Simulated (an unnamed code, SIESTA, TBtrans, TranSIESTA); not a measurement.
# Transport through C3 chain between two Re chains (relaxed at zero bias, lead layers held), part 5 of 5

A study of how the conductance of C3 chain between two Re chains (relaxed at zero bias, lead layers held) changes with the level of theory. The current runs along the third cell vector; the first and last atoms are layers of the leads.

SIESTA 5.4.2, the unnamed code, TranSIESTA 5.4.2 and TBtrans 5.4.2; PBE, numerical atomic orbitals (DZP), PseudoDojo norm-conserving files converted to PSML; other levels are named step by step (the session's first sound run).

So far, transmission at the Fermi level: step 3 (the same cell by plane waves, PBE) 2.00; step 6 (T(E) at 0 V, case PBE, DZP) 1.99; step 8 (T(E) at 0 V, case basis TZP, energy shift 0.002 Ry) 1.99; step 10 (transmission at zero bias, case periodic cell) 1.98; step 12 (transmission at zero bias, case basis SZP) 1.93.

## Step 14: T(E) at 0 V, case functional LDA

This step: LDA, numerical atomic orbitals (DZP), PseudoDojo norm-conserving files converted to PSML; open system by non-equilibrium Green functions (TBtrans 5.4.2).

Input file TBT.fdf:

```
TS.Voltage 0 eV
%block TBT.k
  1 0 0 0.0
  0 1 0 0.0
  0 0 1 0.0
%endblock TBT.k
%block TBT.Contour.line
  from -2.0125 eV to 2.0125 eV
  delta 0.025 eV
  method mid-rule
%endblock TBT.Contour.line
TBT.T.Bulk true
TBT.DOS.Gf true
TBT.T.Eig 3
TBT.Elecs.Eta 0.0001 eV
TBT.DOS.A true
TBT.Current.Orb true
%include DEV.fdf
```

The run is started by

```bash
$ OMP_NUM_THREADS=1 mpirun -n 4 tbtrans TBT.fdf > lda.tbt0.out
```

Output:

```text
[set-up: chosen lines alone; mixer, timer, moment and ruler lines and repeats of a warning are left out throughout]
                           *  WELCOME TO TBtrans  *
reinit: Reading from file TBT.fdf
reinit: System Label: DEV
tbt: Number of transport k-points = 1
tbt: Electronic temperature (reference)             =  300.0000 K
tbt: No applied bias
tbt:           >> Electrodes <<
tbt: >> Left
tbt:   Chemical shift                               =    0.000000 eV
tbt:   Electronic temperature                       =  300.000000 K
[...]
tbt:   Chemical shift                               =    0.000000 eV
tbt:   Electronic temperature                       =  300.000000 K
tbt:   Electrode self-energy imaginary Eta          =  0.1000E-03 eV
ts:              >> TBtrans contour <<
 Left principal cell is perfect!
 Right principal cell is perfect!
Region (7): [A]-device
  [ 5 -- 11 ]
  [ 1 -- 4 ]
  [ 5 -- 8 ]
  [ 12 -- 15 ]
  [ 8 -- 11 ]
Region (3): [TRI] device region
tbt: Estimated file size of DEV.TBT.nc: 6.093 MB
[...]
Currents (ensure entire Fermi function window):
Left -> Right, V [V] / I [A]:  0.00000     V /  0.00000     A
Left -> Right, V [V] / P [W]:  0.00000     V /  0.00000     W
```

One spin. Transmission against energy, zero at the Fermi level:

| energy (eV) | transmission |
| --- | --- |
| -2.000 | 1.08 |
| -1.900 | 1.12 |
| -1.800 | 1.18 |
| -1.700 | 1.24 |
| -1.600 | 1.30 |
| -1.500 | 1.37 |
| -1.400 | 1.44 |
| -1.300 | 1.52 |
| -1.200 | 1.59 |
| -1.100 | 1.67 |
| -1.000 | 1.74 |
| -0.900 | 1.80 |
| -0.800 | 1.86 |
| -0.700 | 1.91 |
| -0.600 | 1.95 |
| -0.500 | 1.98 |
| -0.400 | 2.00 |
| -0.300 | 2.01 |
| -0.250 | 2.01 |
| -0.200 | 2.01 |
| -0.100 | 2.00 |
| 0.000 | 1.99 |
| 0.100 | 1.96 |
| 0.200 | 1.94 |
| 0.300 | 1.90 |
| 0.400 | 1.86 |
| 0.500 | 1.82 |
| 0.600 | 1.78 |
| 0.700 | 1.74 |
| 0.800 | 1.69 |
| 0.900 | 1.65 |
| 1.000 | 1.60 |
| 1.100 | 1.56 |
| 1.200 | 1.52 |
| 1.300 | 1.48 |
| 1.400 | 1.45 |
| 1.500 | 1.41 |
| 1.600 | 1.38 |
| 1.700 | 1.34 |
| 1.800 | 1.31 |
| 1.900 | 1.27 |
| 2.000 | 1.23 |

The conductance is 1.99 G0, within 0.5 % of that of the case PBE, DZP. The largest eigenchannels at the Fermi level pass 0.99 and 0.99. By hand: Mott's formula S = −(π²k²T/3e) d ln T/dE has the factor 7.33 µV/K × eV at 300 K; T(−0.05 eV) = 1.997 and T(+0.05 eV) = 1.977 give a slope of -0.0995 per eV and S ≈ 0.729 µV/K, against 0.725 from the full integral.

## Step 15: The ladder of levels

This step: transmission of one junction over levels of basis, functional and code, with cost (SIESTA post-processed).

The levels are set side by side. They share one geometry, unless a row names other leads, so they differ by the settings that each row names.

Times from shared hosts. Ladder, by row:

| level | program | T at E_F, sum over listed spins | conductance (G0) | r.m.s. of T(E) from the first row | core-minutes, all zero-bias steps |
| --- | --- | --- | --- | --- | --- |
| plane waves | unnamed code | 2.001 | - | 0 | 5.69 |
| PBE, DZP | TBtrans | 1.986 | 1.986 | 0.1427 | - |
| basis TZP, energy shift 0.002 Ry | TBtrans | 1.99 | 1.989 | 0.1149 | - |
| periodic cell | TBtrans | 1.983 | 1.983 | 0.1268 | - |
| basis SZP | TBtrans | 1.933 | 1.933 | 0.07748 | - |
| functional LDA | TBtrans | 1.988 | 1.987 | 0.1582 | - |

1e-10 stands for smaller values and for energies where a level's lead has no channel. Transmission against energy, zero at the Fermi level:

| energy (eV) | plane waves | PBE, DZP | basis TZP, energy shift 0.002 Ry | periodic cell | basis SZP | functional LDA |
| --- | --- | --- | --- | --- | --- | --- |
| -2.0000 | 1.07 | 1.08 | 1.06 | 1.12 | 1.10 | 1.08 |
| -1.7500 | 1.22 | 1.21 | 1.18 | 1.30 | 1.26 | 1.21 |
| -1.5000 | 1.43 | 1.37 | 1.34 | 1.50 | 1.45 | 1.37 |
| -1.2500 | 1.65 | 1.56 | 1.52 | 1.69 | 1.65 | 1.56 |
| -1.0000 | 1.84 | 1.74 | 1.71 | 1.85 | 1.83 | 1.74 |
| -0.7500 | 1.95 | 1.89 | 1.87 | 1.95 | 1.96 | 1.89 |
| -0.5000 | 2.00 | 1.98 | 1.98 | 2.00 | 2.01 | 1.98 |
| -0.3000 | 2.01 | 2.01 | 2.01 | 2.01 | 2.01 | 2.01 |
| -0.2500 | 2.01 | 2.01 | 2.01 | 2.01 | 2.00 | 2.01 |
| 0.0000 | 2.00 | 1.99 | 1.99 | 1.98 | 1.93 | 1.99 |
| 0.2500 | 1.95 | 1.91 | 1.92 | 1.92 | 1.83 | 1.92 |
| 0.5000 | 1.85 | 1.81 | 1.81 | 1.84 | 1.72 | 1.82 |
| 0.7500 | 1.70 | 1.70 | 1.69 | 1.73 | 1.61 | 1.71 |
| 1.0000 | 1.51 | 1.59 | 1.57 | 1.61 | 1.50 | 1.60 |
| 1.2500 | 1.34 | 1.48 | 1.45 | 1.49 | 1.39 | 1.50 |
| 1.5000 | 1.17 | 1.38 | 1.34 | 1.37 | 1.26 | 1.41 |
| 1.7500 | 0.978 | 1.29 | 1.21 | 1.25 | 1.04 | 1.33 |
| 2.0000 | 0.677 | 1.18 | 1.02 | 1.11 | 0.310 | 1.23 |

## Step 16: Self-consistent junction, 0 V: split = 0.3

This step: PBE, numerical atomic orbitals (DZP), PseudoDojo norm-conserving files converted to PSML; open system by non-equilibrium Green functions (TranSIESTA 5.4.2).

Changed here: split 0.3. The split norm shapes the second zeta. The electrode was run again at this level first.

Input file DEV.fdf:

```
SystemLabel DEV
NumberOfAtoms 15
NumberOfSpecies 2
%block ChemicalSpeciesLabel
  1 75 Re
  2 6 C
%endblock ChemicalSpeciesLabel
LatticeConstant 1.0 Ang
%block LatticeVectors
  9.000000 0.000000 0.000000
  0.000000 9.000000 0.000000
  0.000000 0.000000 30.733000
%endblock LatticeVectors
AtomicCoordinatesFormat Ang
%block AtomicCoordinatesAndAtomicSpecies
  4.500000 4.500000 1.125000 1
  4.500000 4.500000 3.375000 1
  4.500000 4.500000 5.625000 1
  4.500000 4.500000 7.875000 1
  4.500000 4.500000 10.083903 1
  4.500000 4.500000 12.218098 1
  4.500000 4.500000 14.071458 2
  4.500000 4.500000 15.366740 2
  4.500000 4.500000 16.661819 2
  4.500000 4.500000 18.515355 1
  4.500000 4.500000 20.649382 1
  4.500000 4.500000 22.858000 1
  4.500000 4.500000 25.108000 1
  4.500000 4.500000 27.358000 1
  4.500000 4.500000 29.608000 1
%endblock AtomicCoordinatesAndAtomicSpecies
XC.Functional GGA
XC.Authors PBE
PAO.BasisSize DZP
PAO.EnergyShift 0.01 Ry
PAO.SplitNorm 0.3
Mesh.Cutoff 300 Ry
ElectronicTemperature 300 K
Spin non-polarized
MaxSCFIterations 200
SCF.MustConverge true
SCF.DM.Tolerance 0.002
SCF.H.Tolerance 0.03 eV
TS.SCF.DM.Tolerance 0.0001
TS.SCF.H.Tolerance 2.205e-04 Ry
SCF.Mixer.Method Pulay
SCF.Mixer.Weight 0.1
SCF.Mixer.History 10
WriteMullikenPop 1
%block kgrid.MonkhorstPack
  1 0 0 0.0
  0 1 0 0.0
  0 0 5 0.0
%endblock kgrid.MonkhorstPack
%block TS.Elecs
  Left
  Right
%endblock TS.Elecs
%block TS.Elec.Left
  HS ELEC.TSHS
  DM-init bulk
  chemical-potential Left
  semi-inf-direction -A3
  electrode-position 1
  bulk true
  Eta 0.0001 eV
  Out-of-core true
  tbt.Out-of-core false
%endblock TS.Elec.Left
%block TS.Elec.Right
  HS ELEC.TSHS
  DM-init bulk
  chemical-potential Right
  semi-inf-direction +A3
  electrode-position end -1
  bulk true
  Eta 0.0001 eV
  Out-of-core true
  tbt.Out-of-core false
%endblock TS.Elec.Right
%block TS.ChemPots
  Left
  Right
%endblock TS.ChemPots
%block TS.ChemPot.Left
  mu V/2
  contour.eq
    begin
      C-Left
      T-Left
    end
%endblock TS.ChemPot.Left
%block TS.Contour.C-Left
  part circle
  from -110.0 eV + V/2 to -10 kT + V/2
  points 40
  method g-legendre
%endblock TS.Contour.C-Left
%block TS.Contour.T-Left
  part tail
  from prev to inf
  points 10
  method g-fermi
%endblock TS.Contour.T-Left
%block TS.ChemPot.Right
  mu -V/2
  contour.eq
    begin
      C-Right
      T-Right
    end
%endblock TS.ChemPot.Right
%block TS.Contour.C-Right
  part circle
  from -110.0 eV - V/2 to -10 kT - V/2
  points 40
  method g-legendre
%endblock TS.Contour.C-Right
%block TS.Contour.T-Right
  part tail
  from prev to inf
  points 10
  method g-fermi
%endblock TS.Contour.T-Right
TS.Elecs.Neglect.Principal true
TS.Contours.Eq.Pole 2.5 eV
%block TS.Contours.nEq
  neq
%endblock TS.Contours.nEq
%block TS.Contour.nEq.neq
  part line
  from -|V|/2 - 5 kT to |V|/2 + 5 kT
  delta 0.02 eV
  method mid-rule
%endblock TS.Contour.nEq.neq
SaveElectrostaticPotential true
DM.UseSaveDM true
SolutionMethod transiesta
TS.Voltage 0 eV
TS.SCF.dQ.Converge false
TS.Contours.nEq.Eta 0.005 eV
```

The run is started by

```bash
$ OMP_NUM_THREADS=1 mpirun -n 4 siesta DEV.fdf > dzp.v0.scf0.out
```

Output:

```text
[...]
initatomlists: Number of atoms, orbitals, and projectors:     15   267   408
siesta: k-grid: Number of k-points = 3
ts: Voltage                                         =    0.0000 Volts
Attempting to read DM, EDM from TSDE file... Failed...
Attempting to read DM from file... Failed...
InitMesh: MESH = 96 x 96 x 324 = 2985984
[...]
iscf     Eharris(eV)        E_KS(eV)     FreeEng(eV)     dDmax    Ef(eV) dHmax(eV)
[...]
ts-scf:   12   -34782.749159   -34782.694767   -34782.694767  0.001295 -3.806023  0.174468
[...]
ts-q:    71.120    58.839     1.041    58.839     1.040  0.400E-01
ts-scf:   15   -34782.803140   -34782.799176   -34782.799176  0.000092 -3.806023  0.001839
[...]
SCF Convergence by DM+H criterion
max |DM_out - DM_in|         :     0.0000922419
max |H_out - H_in|      (eV) :     0.0018392298
     Q(TS) - Q(dev)          :     0.0400451337
SCF cycle converged after 15 iterations
Total charge                  [Q]  :    192.04005
Excess charge                [dQ]  :  4.00451E-02
siesta:         Total =  -28740.218837
siesta:         Fermi =      -3.806023
dhscf: Vacuum level (max, mean) =    0.691811    0.170768 eV
Job completed
```

The open region is not held to a fixed charge; it ends 0.04 electron over neutrality, which can shift levels. The largest force on an atom between the electrode layers and over 3 Å from them is 1.5 eV/Å.

## Step 17: Transmission at zero bias: split = 0.3

This step: PBE, numerical atomic orbitals (DZP), PseudoDojo norm-conserving files converted to PSML; open system by non-equilibrium Green functions (TBtrans 5.4.2).

TBT.fdf is that of step 14.

The run is started by

```bash
$ OMP_NUM_THREADS=1 mpirun -n 4 tbtrans TBT.fdf > dzp.v0.tbt0.out
```

Output:

```text
[set-up: chosen lines alone; mixer, timer, moment and ruler lines and repeats of a warning are left out throughout]
                           *  WELCOME TO TBtrans  *
reinit: Reading from file TBT.fdf
reinit: System Label: DEV
tbt: Number of transport k-points = 1
tbt: Electronic temperature (reference)             =  300.0000 K
tbt: No applied bias
tbt:           >> Electrodes <<
tbt: >> Left
tbt:   Chemical shift                               =    0.000000 eV
tbt:   Electronic temperature                       =  300.000000 K
[...]
tbt:   Chemical shift                               =    0.000000 eV
tbt:   Electronic temperature                       =  300.000000 K
tbt:   Electrode self-energy imaginary Eta          =  0.1000E-03 eV
ts:              >> TBtrans contour <<
 Left principal cell is perfect!
 Right principal cell is perfect!
Region (7): [A]-device
  [ 5 -- 11 ]
  [ 1 -- 4 ]
  [ 5 -- 8 ]
  [ 12 -- 15 ]
  [ 8 -- 11 ]
Region (3): [TRI] device region
tbt: Estimated file size of DEV.TBT.nc: 5.963 MB
[...]
Currents (ensure entire Fermi function window):
Left -> Right, V [V] / I [A]:  0.00000     V /  0.00000     A
Left -> Right, V [V] / P [W]:  0.00000     V /  0.00000     W
```

One spin. Transmission against energy, zero at the Fermi level:

energy (eV), transmission and a bar from the least value:
```
   -2.000       1.08 
   -1.900       1.13 #
   -1.800       1.18 ###
   -1.700       1.24 #####
   -1.600       1.31 #######
   -1.500       1.38 #########
   -1.400       1.45 ############
   -1.300       1.53 ##############
   -1.200       1.60 #################
   -1.100       1.68 ###################
   -1.000       1.75 #####################
   -0.900       1.82 ########################
   -0.800       1.87 #########################
   -0.700       1.92 ###########################
   -0.600       1.96 ############################
   -0.500       1.99 #############################
   -0.400       2.01 ##############################
   -0.300       2.02 ##############################
   -0.275       2.02 ##############################
   -0.200       2.01 ##############################
   -0.100       2.00 #############################
    0.000       1.98 #############################
    0.100       1.95 ############################
    0.200       1.92 ###########################
    0.300       1.88 ##########################
    0.400       1.84 ########################
    0.500       1.80 #######################
    0.600       1.76 ######################
    0.700       1.72 ####################
    0.800       1.67 ###################
    0.900       1.63 ##################
    1.000       1.59 ################
    1.100       1.55 ###############
    1.200       1.52 ##############
    1.300       1.48 #############
    1.400       1.45 ############
    1.500       1.42 ###########
    1.600       1.38 ##########
    1.700       1.35 #########
    1.800       1.32 ########
    1.900       1.28 ######
    2.000       1.24 #####
```

The conductance is 1.98 G0, within 0.5 % of that of the case PBE, DZP. The largest eigenchannels at the Fermi level pass 0.98 and 0.98. By hand: Mott's formula S = −(π²k²T/3e) d ln T/dE has the factor 7.33 µV/K × eV at 300 K; T(−0.05 eV) = 1.991 and T(+0.05 eV) = 1.967 give a slope of -0.120 per eV and S ≈ 0.881 µV/K, against 0.875 from the full integral.

## Step 18: Summary of results

```yaml
conductance_pbe_dzp: 1.99 G₀
conductance_basis_tzp_energy_shift_0p002_ry: 1.99 G₀
conductance_periodic_cell: 1.98 G₀
conductance_basis_szp: 1.93 G₀
conductance_functional_lda: 1.99 G₀
conductance_split_0p3: 1.98 G₀
largest_force_component_left_on_a_free_atom_in_the_relaxation_shown_at_its_settings: 0.0158 eV/Å
```

In words: The conductance is 1.99 G0 by PBE, DZP and spans 1.93 (basis SZP) to 1.99 G0 (basis TZP, energy shift 0.002 Ry) over the 5 levels of the ladder counted here; side tests aren't counted. So the choice hardly matters here. In the case PBE, DZP the junction passes 33 % of what the lead's channels allow. Plane waves give T(E_F) = 2.00 against 1.99 by PBE, DZP, in good agreement. No spin polarisation was allowed, although thin structures of Re can carry moments. The leads are evenly spaced chains of single atoms, an idealisation: real ones can dimerise or buckle, and some carry moments. Spin-orbit coupling is left out. Of the session's 21 records, 5 are not shown: repeated electrode runs and relaxations, cycles of the same form as earlier ones, some side tests of settings, or summaries that rest on unsound runs.

[Logs are printed without paths, hosts, clocks, repeated set-up lines and the standing remarks that a program may print on its own settings, such as how far it seeks lower states.]

[Hosts, paths, dates, database ids (printed as entryN), source tags and the programs' standing remarks are cut or masked in the printed files.]

[The hand estimate by Mott's formula is printed only where it lies within 25 % of the full integral.]
